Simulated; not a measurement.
# Simulated STM of Au(111)-(√3×√3)R30°-Ag surface alloy, part 3 of 3

Wanted: filled- and empty-state images of Au(111)-(√3×√3)R30°-Ag surface alloy.

Plane-wave DFT, PBEsol, built-in PAW (the session's first sound run).

So far, work function, upper face (eV): step 2 (relaxation) 5.15; step 3 (band densities for the images) 5.11.

### 4. The same run with other settings

Level of this step: plane-wave DFT, PBEsol, built-in PAW; Tersoff-Hamann images.

A run with a changed input: it repeats the earlier run that gave the images with kpoints.mp_grid.grid from [18, 18, 1] to [4, 4, 1]; its output block differs too.

Input file input.yaml:

```yaml
crystal:
  lattice:
    - [4.9969590753, 0.0, 0.0]
    - [2.4984795376, 4.3274935009, 0.0]
    - [0.0, 0.0, 24.5107672949]
  atoms:
    - { symbol: Au, position: [0.0, 0.0, 0.3467863693] }
    - { symbol: Au, position: [0.3333333333, 0.3333333333, 0.3467863693] }
    - { symbol: Au, position: [0.6666666667, 0.6666666667, 0.3467863693] }
    - { symbol: Au, position: [1.7e-09, 0.6666666667, 0.4428906271] }
    - { symbol: Au, position: [0.3333333317, 1.7e-09, 0.4428906271] }
    - { symbol: Au, position: [0.6666666667, 0.3333333317, 0.4428906271] }
    - { symbol: Au, position: [-0.0023240665, 0.3356573999, 0.538770988] }
    - { symbol: Au, position: [0.3356573999, 0.6666666667, 0.538770988] }
    - { symbol: Au, position: [0.6666666667, -0.0023240665, 0.538770988] }
    - { symbol: Au, position: [0.0, 0.0, 0.6345184748] }
    - { symbol: Au, position: [0.3333333333, 0.3333333333, 0.6345184748] }
    - { symbol: Ag, position: [0.6666666667, 0.6666666667, 0.6368787487] }
kpoints:
  mp_grid: { grid: [4, 4, 1] }
hamiltonian:
  xc: pbesol
scf:
  occupations: { method: fermi_dirac, width: 0.05 }
  convergence: { dr2_threshold: 1.0e-09 }
  n_extra_bands: 25
efield:
  axis: 3
  dipole_correction: true
  ramp_position: 0.97
  ramp_width: 0.06
output:
  band_densities: [{ e_range: [-1.0, 0] }, { e_range: [0, 1.0] }]
  write_potential: true
  write_density: true
  volumetric_format: npy
```

On the command line:

```bash
$ dft run input.yaml --threads 4 --pin off --max-ram 6144MiB --backend cpu --events-out ev --progress --plain --runs-dir out
```

Numbers of over 12 decimals in the logs are rounded to 6 here.

The program printed:

```text
[...]
Crystal: 12 atoms, lattice volume = 530.028 Å³
Basis set: ecut = 420 eV, 10431 PW (Γ)
Bands: 139, of which v1, the nominal top of the filled ones, is band 114 counted from 1 (113 counted from 0)
Symmetry: 6 space group operations
[...]
k-points: 4 of 16 (time reversal used)
[...]
SCF iter   1: F=—  HF=-150597.851722 eV  |F-HF|=—  |Δ(HF+E_count)|=         —  Δρ=5.04e-3  dr2=6.77e-1  ethr=1.77e-3  p=0.002 e·Å  D=8.36e-4 V/Å  ΔV_dip=-0.02 eV  dr2_dipole=9.66e-2  V_vac-E_F(+/−)=4.76/4.78 eV  ⟨swp⟩=7.8  Hψ=2356  notcnv=0  defer=18
[...]
SCF iter  10: F=-150597.815304 eV  HF=-150597.815304 eV  |F-HF|=6.98e-10  |Δ(HF+E_count)|=   2.04e-9  Δρ=1.85e-7  dr2=1.51e-10  ethr=1.00e-12  p=0.022 e·Å  D=7.46e-3 V/Å  ΔV_dip=-0.18 eV  dr2_dipole=2.70e-13  V_vac-E_F(+/−)=5.09/5.28 eV  ⟨swp⟩=15.8  Hψ=2383  notcnv=0
SCF 1 converged in 10 iterations: F = -150597.815304 eV  dr2 = 1.51e-10
[...]
SCF converged after 10 iterations
Free energy (F): -150597.815304 eV
[...]
Internal energy: -150597.783357 eV  (E = F + TS)
E sigma→0 (E₀):  -150597.799330 eV
Entropy (-TS):   -0.031948 eV (-2.662 meV/atom)
Fermi energy:    4.582965 eV
Dipole field:    D = 0.007460 V/Å  (p = 0.021850 e·Å, saw-weighted, corrected)
Work function:   Φ+ = 5.0941 eV   Φ− = 5.2770 eV
[...]
--- Band table (eV) ---
  k-point 0: bands = [... 110 lower, 2.5887, 3.3434, 4.6642, 7.4052, 7.4052, 7.4699, 7.4699, 7.5034, ... 21 higher]
  k-point 1: bands = [... 110 lower, 2.8643, 4.2768, 4.5087, 5.1204, 6.0219, 6.1368, 6.3173, 6.4346, ... 21 higher]
  k-point 2: bands = [... 110 lower, 2.8773, 3.0850, 3.6986, 3.7389, 4.4596, 5.5059, 5.6576, 5.7755, ... 21 higher]
  k-point 3: bands = [... 110 lower, 3.1202, 3.1261, 3.2629, 3.3981, 3.5340, 4.7563, 4.9111, 5.2881, ... 21 higher]
--- Band densities, each state counted as filled ---
  window                                       electrons  max residual (eV)  cut levels
  e_range: [-1, 0]                              2.625000             3.0e-6           0
  e_range: [0, 1]                               3.500000             1.2e-4           0
```

It took 13 s on 4 threads of Intel Xeon Platinum 8375C at 2.90GHz (Ice Lake), shared host; peak memory 1.5 GiB; 38 s of CPU time.

```tsv
quantity	this run	earlier run	difference
work function, upper face (eV)	5.094	5.112	-0.018
work function, lower face (eV)	5.277	5.302	-0.025
dipole along the normal (e·Å)	0.02185	0.02275	-9.0e-4
decay constant at -1 V (Å⁻¹)	1.206	1.235	-0.029
corrugation at -1 V, setpoint from 3.5 Å (Å)	0.07173	0.06912	0.0026
decay constant at +1 V (Å⁻¹)	1.197	1.136	0.061
corrugation at +1 V, setpoint from 3.5 Å (Å)	0.05601	0.04760	0.0084
```

What moves beyond 0.01 in its unit (for the dipole 0.5 % and 5e-5 e·Å, for corrugations under 0.1 Å a tenth of their size): dipole along the normal (-0.000905 e·Å), decay constant at +1 V (+0.0614 Å⁻¹), decay constant at -1 V (-0.0294 Å⁻¹), work function, lower face (-0.0254 eV) and work function, upper face (-0.0178 eV), among others.

The change shows in the results, which are not taken further.

### 5. The same run with other settings

Another changed input: it repeats the earlier run that gave the images with total_charge to -1, scf.mixing.algorithm to msr1 and scf.mixing.beta to 0.9; its output block differs too.

Edit input.yaml of step 4 so:

```diff
@@ -19,3 +19,3 @@
 kpoints:
-  mp_grid: { grid: [4, 4, 1] }
+  mp_grid: { grid: [18, 18, 1] }
 hamiltonian:
@@ -26,2 +26,3 @@
   n_extra_bands: 25
+  mixing: { algorithm: msr1, beta: 0.9 }
 efield:
@@ -36 +37,2 @@
   volumetric_format: npy
+total_charge: -1
```

The program printed:

```text
Error: efield: with total_charge ≠ 0 without external_charges — the saw-weighted dipole of a charged cell depends on the ramp position (the isolated-slab reference a dipole correction restores does not exist for a charged slab), so the field energy is ill-defined under the jellium convention; neutralise the cell or drop the efield: block, which crystal.periodic lets a charged slab do
```

The job ended after 0.04 s (4 threads; peak memory 0.045 GiB).

The input was rejected at the start.

The program's message: “Error: efield: with total_charge ≠ 0 without external_charges — the saw-weighted dipole of a charged cell depends on the ramp position (the isolated-slab reference a dipole correction restores does no …”

### 6. Outcome

| Property | Result |
| --- | --- |
| work function | 5.11 eV |
| filled states, sample bias -0.3 V, setpoint the mean density at 3.5 Å | corrugation 0.069 Å, highest over Au |
| filled states, sample bias -1 V, setpoint the mean density at 3.5 Å | corrugation 0.069 Å, highest over Au |
| filled states, sample bias -2 V, setpoint the mean density at 3.5 Å | corrugation 0.087 Å, highest over Au |
| empty states, sample bias +0.3 V, setpoint the mean density at 3.5 Å | corrugation 0.068 Å, highest over Au |
| empty states, sample bias +1 V, setpoint the mean density at 3.5 Å | corrugation 0.048 Å, highest over Au |
| empty states, sample bias +2 V, setpoint the mean density at 3.5 Å | corrugation 0.042 Å, highest over Au |

The bright spots lie over Au in the filled states and over Au in the empty states, with corrugations from 0.042 to 0.087 Å. Between 3 and 5 Å the density falls as exp(−2κz) with κ from 1.09 to 1.27 Å⁻¹, so the current drops by a factor of 8.9 to 13 per ångström. The Tersoff-Hamann model takes an s-wave tip and leaves out forces between tip and sample. The in-plane cell was held at the value typed in, not relaxed. Spin-orbit coupling is left out, which matters for the bands of elements this heavy.

[Logs are printed without paths, hosts, clocks, repeated set-up lines and the standing remarks that a program may print on its own settings, such as how far it seeks lower states.]

[Hosts, paths, dates, database ids (printed as entryN), source tags and the programs' standing remarks are cut or masked in the printed files.]
